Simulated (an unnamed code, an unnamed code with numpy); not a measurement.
# Carriers in AlGaN2 ([0001] superlattice of 3 + 3 bilayers, cell built by hand), part 4 of 4

How do electrons and holes move in AlGaN2 ([0001] superlattice of 3 + 3 bilayers, cell built by hand)? Find the band edges, their curvature and the transport coefficients against doping.

unnamed code; DFT r2SCAN, scalar-relativistic, plane waves, PAW; PAW set soft_1.

So far, gap on the ground-state mesh (eV): step 2 (a first look on a coarse mesh) 3.15; step 3 (rough relaxation) 3.09; step 4 (relaxation) 3.09; step 5 (tight relaxation) 3.09; step 7 (effective masses) 3.09.

The structure was built from a prototype and need not be the compound's stable phase.

### Step 8. Boltzmann transport at constant relaxation time

Boltzmann transport with one relaxation time: doping only moves the chemical potential, and τ drops out of the Seebeck and Hall coefficients.

This step: DFT r2SCAN, scalar-relativistic, plane waves, PAW; PAW set soft_1 (unnamed code with numpy post-processing).

This step gave:

```
hole density-of-states mass at 300 K     : 3.15 m_e, all valleys
electron density-of-states mass at 300 K : 0.277 m_e, all valleys; rough where light
gap used                                 : 3.092 eV
```

Rigid bands, constant relaxation time; rows that the mesh does not resolve are left out; y agrees with x. Transport, by row, the first 40 of 46 rows:

```
T (K)  doping (cm^-3, + holes)  mu - E_VBM (eV)  S x (uV/K)  S z (uV/K)  sigma/tau x (1/(Ω m s))  sigma/tau z (1/(Ω m s))  kappa_e/tau x (W/(m K s))  kappa_e/tau z (W/(m K s))  S² sigma/tau x (W/(m K² s))  S² sigma/tau z (W/(m K² s))  R_H, B along z (cm³/C)  Lorenz number (1e-8 V²/K²)  conductivity mass (m_e)  minority/majority carriers  mean S with tau ~ 1/DOS (uV/K)
  300                 -1.00e21            4.126        -6.6        -8.8                  5.10e19                  1.84e18                    3.82e14                    1.82e13                       2.21e9                       1.43e8                -0.00628                        2.51                    0.814                    6.90e-71                             4.2
  300                 -3.00e20            3.562       -19.3         8.8                  2.32e19                  4.47e18                    1.64e14                    3.25e13                       8.60e9                       3.47e8                 -0.0207                        2.37                    0.499                    6.80e-61                           -12.2
  300                 -1.00e20             3.34         -47       -16.2                  9.04e18                  5.01e18                    6.38e13                    3.09e13                      1.99e10                       1.32e9                 -0.0623                        2.29                    0.366                    1.10e-56                           -12.3
  300                 -3.00e19            3.209       -86.4       -76.8                  2.97e18                  2.22e18                    1.98e13                    1.35e13                      2.22e10                      1.31e10                  -0.208                        2.17                    0.311                    5.70e-54                           -50.4
  300                 -3.00e18            3.095      -238.6        -235                  3.14e17                  2.48e17                    1.83e12                    1.35e12                      1.79e10                      1.37e10                   -2.09                        1.91                    0.289                    4.80e-51                          -194.6
  300                 -1.00e18            3.061      -328.6      -325.6                  1.05e17                  8.33e16                    6.01e11                    4.46e11                      1.14e10                       8.83e9                   -6.28                        1.87                    0.287                    5.20e-50                          -281.6
  300                 -1.00e17                3      -524.8      -522.1                  1.06e16                  8.36e15                    5.96e10                    4.43e10                       2.91e9                       2.28e9                   -62.8                        1.85                    0.287                    5.70e-48                          -476.3
  300                  1.00e17           0.1873       794.3       825.2                  2.78e15                  3.34e13                    1.19e10                     1.77e8                       1.76e9                     22800000                     121                        1.42                     1.51                    5.70e-48                           791.1
  300                  1.00e18           0.1277       595.9       626.8                  2.78e16                  3.35e14                    1.19e11                     1.77e9                       9.89e9                       1.31e8                    12.1                        1.43                     1.51                    5.70e-50                           592.7
  300                  3.00e18           0.0991       501.2       532.2                  8.35e16                  1.00e15                    3.57e11                     5.32e9                      2.10e10                       2.85e8                    4.02                        1.43                     1.51                    6.30e-51                             498
  300                  1.00e19           0.0673       397.4       428.5                  2.78e17                  3.36e15                    1.20e12                    1.78e10                      4.40e10                       6.18e8                     1.2                        1.44                     1.51                    5.50e-52                           394.1
  300                  3.00e19            0.037       302.5         334                  8.36e17                  1.02e16                    3.67e12                    5.43e10                      7.65e10                       1.14e9                   0.399                        1.46                     1.51                    5.70e-53                             299
  300                  1.00e20          -0.0012       198.5       230.1                  2.79e18                  3.60e16                    1.30e13                    1.92e11                      1.10e11                       1.91e9                   0.117                        1.56                     1.51                    3.90e-54                           194.1
  300                  3.00e20          -0.0528       106.9       131.6                  8.27e18                  1.26e17                    4.49e13                    7.10e11                      9.46e10                       2.18e9                  0.0368                        1.81                     1.52                    1.80e-55                            99.4
  300                  1.00e21          -0.1815          36        90.6                  2.48e19                  4.57e17                    1.70e14                    6.44e12                      3.21e10                       3.75e9                 0.00836                        2.31                     1.69                    3.60e-58                            25.9
  600                 -1.00e21            4.121       -13.5       -54.7                  5.13e19                  2.39e18                    7.54e14                    6.24e13                       9.41e9                       7.16e9                -0.00626                        2.49                    0.805                    6.80e-36                             4.8
  600                 -3.00e20            3.559       -38.5        14.6                  2.28e19                  4.45e18                    3.09e14                    6.08e13                      3.39e10                       9.49e8                 -0.0209                        2.26                    0.507                    1.20e-30                           -22.7
  600                 -1.00e20            3.328       -86.9       -37.2                  8.83e18                  4.36e18                    1.14e14                    4.24e13                      6.66e10                       6.04e9                 -0.0627                        2.04                    0.384                    3.10e-28                           -39.8
  600                 -3.00e19            3.188      -154.1      -124.8                  2.86e18                  1.92e18                    3.53e13                    1.69e13                      6.79e10                      3.00e10                  -0.209                         1.9                    0.332                    1.60e-26                           -98.1
  600                 -1.00e19            3.103      -233.7      -211.3                  9.83e17                  7.04e17                    1.16e13                    6.00e12                      5.37e10                      3.14e10                  -0.627                        1.82                    0.317                    2.40e-25                          -177.4
  600                 -3.00e18             3.03      -331.5      -311.5                  2.98e17                  2.18e17                    3.44e12                    1.83e12                      3.28e10                      2.11e10                   -2.09                        1.78                    0.312                    3.30e-24                          -274.5
  600                 -1.00e18             2.97      -424.4        -405                  9.98e16                  7.32e16                    1.14e12                    6.12e11                      1.80e10                      1.20e10                   -6.28                        1.77                     0.31                    3.20e-23                            -367
  600                 -1.00e17             2.85        -622        -603                  9.99e15                  7.34e15                    1.14e11                    6.13e10                       3.86e9                       2.67e9                   -62.8                        1.76                    0.309                    3.20e-21                          -564.4
  600                  1.00e17           0.4106       851.6       933.6                  2.69e15                  4.65e13                    2.33e10                     1.04e9                       1.95e9                     40500000                     108                        1.46                     1.56                    3.30e-21                           839.4
  600                  1.00e18           0.2914       653.2       735.3                  2.69e16                  4.65e14                    2.33e11                    1.04e10                      1.15e10                       2.52e8                    10.8                        1.46                     1.56                    3.30e-23                             641
  600                  3.00e18           0.2344       558.5       640.7                  8.07e16                  1.40e15                    6.99e11                    3.12e10                      2.52e10                       5.74e8                    3.61                        1.46                     1.56                    3.60e-24                           546.3
  600                  1.00e19           0.1715       454.8       537.2                  2.69e17                  4.68e15                    2.34e12                    1.04e11                      5.56e10                       1.35e9                    1.08                        1.47                     1.56                    3.20e-25                           442.4
  600                  3.00e19           0.1129       360.1       443.3                  8.06e17                  1.42e16                    7.07e12                    3.19e11                      1.05e11                       2.78e9                   0.359                        1.48                     1.56                    3.40e-26                           347.5
  600                  1.00e20            0.044       256.4       342.6                  2.67e18                  4.89e16                    2.43e13                    1.13e12                      1.76e11                       5.74e9                   0.106                        1.54                     1.57                    2.70e-27                             243
  600                  3.00e20           -0.033       163.2       260.1                  7.88e18                  1.63e17                    7.89e13                    4.01e12                      2.10e11                      1.10e10                  0.0336                        1.69                     1.59                    2.00e-28                           147.2
  600                  1.00e21          -0.1734        76.8       218.9                  2.39e19                  9.21e17                    3.11e14                    1.80e13                      1.41e11                      4.41e10                 0.00812                        2.19                     1.73                    4.10e-30                            49.3
  900                 -3.00e20            3.554         -57          13                  2.24e19                  4.36e18                    4.25e14                    7.74e13                      7.25e10                       7.34e8                  -0.021                         2.1                    0.517                    1.80e-20                           -33.3
  900                 -1.00e20             3.31      -119.1       -57.7                  8.57e18                  3.74e18                    1.51e14                    4.38e13                      1.22e11                      1.24e10                  -0.063                        1.84                    0.405                    1.30e-18                           -67.9
  900                 -3.00e19            3.151      -201.2      -154.8                  2.74e18                  1.59e18                    4.67e13                    1.61e13                      1.11e11                      3.82e10                   -0.21                        1.72                    0.358                    3.30e-17                          -139.2
  900                 -1.00e19            3.045      -287.5      -246.7                  9.36e17                  5.83e17                    1.56e13                    5.70e12                      7.73e10                      3.55e10                   -0.63                        1.67                    0.344                    3.90e-16                            -224
  900                 -3.00e18            2.943      -388.1      -349.2                  2.83e17                  1.80e17                    4.68e12                    1.75e12                      4.26e10                      2.20e10                    -2.1                        1.65                     0.34                    4.80e-15                          -324.1
  900                 -1.00e18            2.856      -481.8      -443.5                  9.46e16                  6.07e16                    1.56e12                    5.85e11                      2.20e10                      1.19e10                    -6.3                        1.65                    0.338                    4.40e-14                          -417.6
  900                 -1.00e17            2.676      -679.8      -641.8                  9.47e15                  6.10e15                    1.56e11                    5.86e10                       4.38e9                       2.51e9                     -63                        1.64                    0.338                    4.50e-12                          -615.6
  900                  1.00e17           0.6499       892.2        1038                  2.55e15                  7.66e13                    3.67e10                     2.44e9                       2.03e9                     82500000                    99.2                        1.63                     1.63                    4.50e-12                           867.6
  900                  1.00e18           0.4713       693.7       839.4                  2.55e16                  7.67e14                    3.67e11                    2.45e10                      1.23e10                       5.40e8                    9.92                        1.63                     1.63                    4.50e-14                           669.2
```

Mean of the diagonal. Table of Seebeck coefficient by p-type doping:

```
p-type doping (cm^-3)  300 K (μV/K)  600 K (μV/K)  900 K (μV/K)
               1.0e17           805           879           941
               1.0e18           606           681           742
               3.0e18           512           586           648
               1.0e19           408           482           544
               3.0e19           313           388           450
               1.0e20           209           285           347
               3.0e20           115           196           255
               1.0e21          54.2           124           163
```

Density of states against energy, zero at the valence-band maximum; read off at these points:

energy (eV), density of states (states/eV/cell) and a bar:
```
     -1.4       12.0 ##############################
     -1.2        7.4 ##################
     -1.0        5.6 ##############
     -0.8        3.7 #########
     -0.6        2.8 #######
     -0.4        2.0 #####
     -0.2        0.8 ##
      0.0        0.3 #
      0.2        0.0 
      0.4        0.0 
      0.6        0.0 
      0.8        0.0 
      1.0        0.0 
      1.2        0.0 
      1.4        0.0 
      1.6        0.0 
      1.8        0.0 
      2.0        0.0 
      2.2        0.0 
      2.4        0.0 
      2.6        0.0 
      2.8        0.0 
      3.0        0.0 
      3.2        0.0 
      3.4        0.1 
      3.6        0.1 
      3.8        0.1 
      4.0        0.2 
      4.2        0.2 #
      4.4        0.3 #
```

Settings: bands on 18×18×4 points, 787 star functions (5 a point), sums on 105×105×20; no shift of the gap.

The thermal density-of-states mass of electrons, 0.28 mₑ, agrees with 0.27 mₑ from the curvature and the valley count.

### Step 9. Summary of results

```yaml
gap: 3.092 eV, direct
valence_band_maximum: Γ
conduction_band_minimum: Γ
electron_masses_m: 0.254, 0.254, 0.299
hole_masses_along_100_from_the_top_branch_down_m: 1.75, 0.26
hole_masses_along_001_from_the_top_branch_down_m: 
seebeck_coefficient_at_300_k_p_type_1e19_cm_minus3_x_y_z: 397, 397, 428 µV/K
```

What this shows: AlGaN2 ([0001] superlattice of 3 + 3 bilayers, cell built by hand) has a direct gap of 3.09 eV at this level, from Γ to Γ, with conductivity masses of 0.27 mₑ (from the curvature) for electrons and 1.5 mₑ (thermal average) for holes. The valence top is 2-fold degenerate, so holes have several branches whose masses depend on direction. At 1e20 cm⁻³ and 300 K the power factor over τ is larger for holes, by a factor of 5.4; equal relaxation times are assumed, which favours heavy bands. Between 1e17 and 1e18 cm⁻³ the Seebeck coefficient of holes falls by 198 µV/K, the (k/e) ln 10 = 198 µV/K a decade of a non-degenerate gas. At 300 K and 1e18 cm⁻³ the holes give a Lorenz number of 1.43e-8 V²/K², against 1.86e-8 for one parabolic band: bands that are flat along one direction or narrow against kT pull it down (1.49e-8 in two dimensions). Semilocal functionals usually give gaps that are too small, and light masses that are too light along with them. Spin–orbit coupling is left out, which can shift and split bands of the heavier elements. The PAW files were made for PBE, whichever functional acts on the valence electrons. The cell was built by hand with ideal stacking and relaxed free-standing, without a substrate.

Measured cost of this study's runs, whether or not they are used above (unnamed code, r2SCAN, AlGaN2, 12 atoms, cutoff 600 eV), all on 4 threads of Intel Xeon at 2.50GHz (Skylake/Cascade Lake), shared host:

| run | k-mesh | dense mesh | runs | wall time |
| --- | --- | --- | --- | --- |
| SCF | 6×6×2 | – | 1 | 20 s |
| cell relaxation | 9×9×2 | – | 3 | 63 s to 2.4 min each |
| SCF, dense-mesh levels and bands, from a saved state | 9×9×2 | 18×18×4 | 1 | 99 s |
| SCF and states at listed k-points, from a saved state | 9×9×2 | – | 1 | 66 s |

Each time is that of one step. Some steps read the files of earlier runs, which need not all be listed here.

[Launcher and loader lines and one remark on files are left out of these logs.]

[Logs are printed without paths, hosts, clocks, repeated set-up lines and the standing remarks that a program may print on its own settings, such as how far it seeks lower states.]

[Hosts, paths, dates, database ids (printed as entryN), source tags and the programs' standing remarks are cut or masked in the printed files.]
